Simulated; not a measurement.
# TeWSe monolayer, Janus under uniaxial strain along the armchair direction, normal to a, with the width clamped, part 2 of 2

Wanted: the shifts of the zone-centre modes of TeWSe monolayer, Janus with strain.

DFT PBEsol, scalar-relativistic, plane waves, PAW; PAW set soft_1.

So far, highest optical mode at the zone centre (no LO-TO term) (cm⁻¹): step 5 (zone-centre response at rest) 283; step 7 (strain 5 %) 276.

### 8. Relaxation of a member: uniaxial strain of -3 % along the armchair direction, normal to a, with the width clamped

The cell takes a uniaxial strain of -3 % along the armchair direction, normal to a, with the width clamped. The cell is held, and the atoms relax in it.

File input.yaml:

```yaml
crystal:
  lattice:
    - [3.3813300381, 0.0, 0.0]
    - [-1.690665019, 2.8404681803, 0.0]
    - [0.0, 0.0, 30.4]
  atoms:
    - { symbol: W, position: [0.3322592614, 0.6645185227, 0.330609395] }
    - { symbol: Se, position: [0.6672557587, 0.3345115174, 0.3842756643] }
    - { symbol: Te, position: [0.6671516466, 0.3343032933, 0.2686675722] }
  periodic: [true, true, false]
kpoints:
  mp_grid: { grid: [9, 9, 1] }
hamiltonian:
  xc: pbesol
  pseudopotentials: { kind: paw, paw: { folder: soft_1 }, xc_functional: pbe }
scf:
  occupations: { method: gaussian, width: 0.02 }
output:
  forces: true
  stress: true
  eigenvalues: true
relax:
  adjacent_minimum: "off"
  f_tol: 0.001
  max_steps: 60
```

Launch:

```sh
> dft run input.yaml --threads 4 --pin off --max-ram 16384MiB --backend cpu --events-out ev --progress --plain --runs-dir out
```

The job ended after 31 s (4 threads of Arm Neoverse V1, shared host; peak memory 0.71 GiB; 2 min of CPU time).

Step by step:

```tsv
step	energy less that of the first step (eV)	largest force component (eV/Å)
1	0.0000	0.1148
2	0.0034	0.3061
3	-0.0010	0.0098
4	-0.0010	0.0052
5	-0.0010	0.0001
```

Relaxation step 2 was tried and not accepted.

The run keeps the 2 symmetry operations that it works with, so distortions that break them were not tested.

The relaxed structure:

```cif
data_structure
_symmetry_space_group_name_H-M 'P 1'
_symmetry_Int_Tables_number 1
_cell_length_a 3.3813
_cell_length_b 3.3055
_cell_length_c 30.4000
_cell_angle_alpha 90.000
_cell_angle_beta 90.000
_cell_angle_gamma 120.761
_cell_volume 291.98
loop_
_atom_site_label
_atom_site_type_symbol
_atom_site_fract_x
_atom_site_fract_y
_atom_site_fract_z
_atom_site_occupancy
W1 W 0.33168 0.66336 0.33062 1
Se2 Se 0.66758 0.33516 0.38450 1
Te3 Te 0.66741 0.33481 0.26844 1
```

Numbers from this step:

```
gap on the k-mesh : 1.505 eV
area per atom     : 3.202 Å²
```

The largest force component left is 0.067 meV/Å.

### 9. Modes of this member: uniaxial strain of -3 % along the armchair direction, normal to a, with the width clamped

The zone-centre modes follow for uniaxial strain of -3 % along the armchair direction, normal to a, with the width clamped.

input.yaml, the sections that differ from step 8:

```yaml
crystal:
  lattice:
    - [3.3813300381, 0.0, 0.0]
    - [-1.690665019, 2.8404681803, 0.0]
    - [0.0, 0.0, 30.4]
  atoms:
    - { symbol: W, position: [0.331681652, 0.663363304, 0.3306205809] }
    - { symbol: Se, position: [0.6675793209, 0.3351586418, 0.3844955779] }
    - { symbol: Te, position: [0.6674056938, 0.3348113877, 0.2684364727] }
  periodic: [true, true, false]
scf:
  occupations: { method: fixed }
output:
  eigenvalues: true
phonons:
  method: dfpt
# kpoints, hamiltonian: as in step 8
# relax: removed
```

Run time: 68 s. Hardware: 4 threads; peak memory 1.2 GiB; 4.3 min of CPU time.

This step gave:

- sum-rule residual before enforcement: 2.23e-4 eV/Å²
- highest optical mode at the zone centre (no LO-TO term): 286.9 cm⁻¹
- lowest optical zone-centre mode: 139.4 cm⁻¹

Without the LO-TO term. Patterns of degenerate modes are one choice out of their space. Modes at Γ, with each element's share of the kinetic energy:

```tsv
mode	frequency (cm⁻¹)	symmetry	W %	Se %	Te %
1	0.0	acoustic	47	20	33
2	0.0	acoustic	47	20	33
3	0.0	acoustic	47	20	33
4	139.4	A''	7	33	60
5	140.6	A'	7	33	60
6	202.6	A'	9	29	61
7	226.3	A''	46	46	8
8	230.2	A'	46	46	8
9	286.9	A'	44	51	5
```

The lowest optical mode is real, 139 cm⁻¹, and the highest lies at 286.9 cm⁻¹.

### 10. The series together

The members are set side by side, also those not shown above.

Energies are extrapolated to zero smearing, and E0 is that at rest; the cell is clamped and the atoms are relaxed. State of the crystal along the series:

```tsv
strain (%)	E - E0 (meV/atom)	gap on mesh (eV)
-3	11.35	1.505
-2	4.922	1.529
-1	1.202	1.553
0	0	1.499
1	1.14	1.434
2	4.456	1.371
3	9.793	1.31
4	17.01	1.251
5	25.96	1.195
```

Optical modes are counted from below at rest and tracked from member to member by their patterns, and modes that stay within 0.3 cm⁻¹ of each other stand once; labels, where given, are those at rest, then, where named, those of the strained cell; the cell is clamped and the atoms are relaxed. Optical modes along the series:

```tsv
strain (%)	optical mode 1 E to A' single part (cm⁻¹)	optical mode 2 E to A'' single part (cm⁻¹)	optical mode 3 A1 to A' (cm⁻¹)	optical mode 4 E to A' single part (cm⁻¹)	optical mode 5 E to A'' single part (cm⁻¹)	optical mode 6 A1 to A' (cm⁻¹)
-3	140.6	139.4	202.6	230.2	226.3	286.9
-2	140.5	139.7	202.7	229	226.4	285.6
-1	140.3	139.8	202.7	227.7	226.3	284.4
0	140	140	202.6	226.2	226.2	283.1
1	139.6	140.1	202.5	224.7	226	281.7
2	139.1	140.1	202.3	223.1	225.7	280.3
3	138.5	140.1	202.1	221.4	225.3	278.9
4	137.8	140	201.7	219.7	224.8	277.4
5	137	139.9	201.2	218	224.2	275.8
```

Value and slope at zero strain of a cubic (a lower polynomial where under five rows exist) through the rows within 2 % of rest. Slopes at rest:

```tsv
mode	frequency (cm⁻¹)	shift per percent of strain (cm⁻¹)
optical mode 1 E to A' single part	140	-0.35
optical mode 2 E to A'' single part	140	0.1
optical mode 3 A1 to A'	202.6	-0.08
optical mode 4 E to A' single part	226.2	-1.49
optical mode 5 E to A'' single part	226.2	-0.16
optical mode 6 A1 to A'	283.1	-1.32
```

### 11. Results

```
members                                                          : 9
highest optical mode at the zone centre (no LO-TO term), at rest : 283.1 cm⁻¹
optical mode 3 A1 to A', shift per percent                       : -0.08 cm⁻¹
optical mode 4 E to A' single part, shift per percent            : -1.49 cm⁻¹
optical mode 5 E to A'' single part, shift per percent           : -0.16 cm⁻¹
optical mode 6 A1 to A', shift per percent                       : -1.32 cm⁻¹
```

**Reading.** The strain lowers the symmetry: the level at 226.2 cm⁻¹ splits, into 218.0 and 224.2 cm⁻¹ at +5 %. Within 2 % of rest optical mode 3 A1 to A' and optical mode 5 E to A'' single part bend away from a straight line, so a single slope holds only near rest. The fastest shift in the table of slopes is -1.5 cm⁻¹ for each percent (optical mode 4 E to A' single part). The width is clamped, so the contraction across the strain that a free sheet shows is left out. These are harmonic frequencies at zero temperature: anharmonic shifts, linewidths and thermal expansion are left out. Spin-orbit coupling is left out, which can matter for the heavy elements here. The starting cell was built on a prototype and not taken from a measurement. The PAW files were made for PBE; the program adapts parts of them to the functional of the run, but their partial waves stay those of PBE, an approximation that was not tested in this session. Only the zone centre was solved, so an instability at another wavevector cannot show here. In a sheet the LO-TO splitting vanishes at the zone centre, so no such term is missing here.

[Logs are printed without paths, hosts, clocks, repeated set-up lines and the standing remarks that a program may print on its own settings, such as how far it seeks lower states.]

[Hosts, paths, dates, database ids (printed as entryN), source tags and the programs' standing remarks are cut or masked in the printed files.]
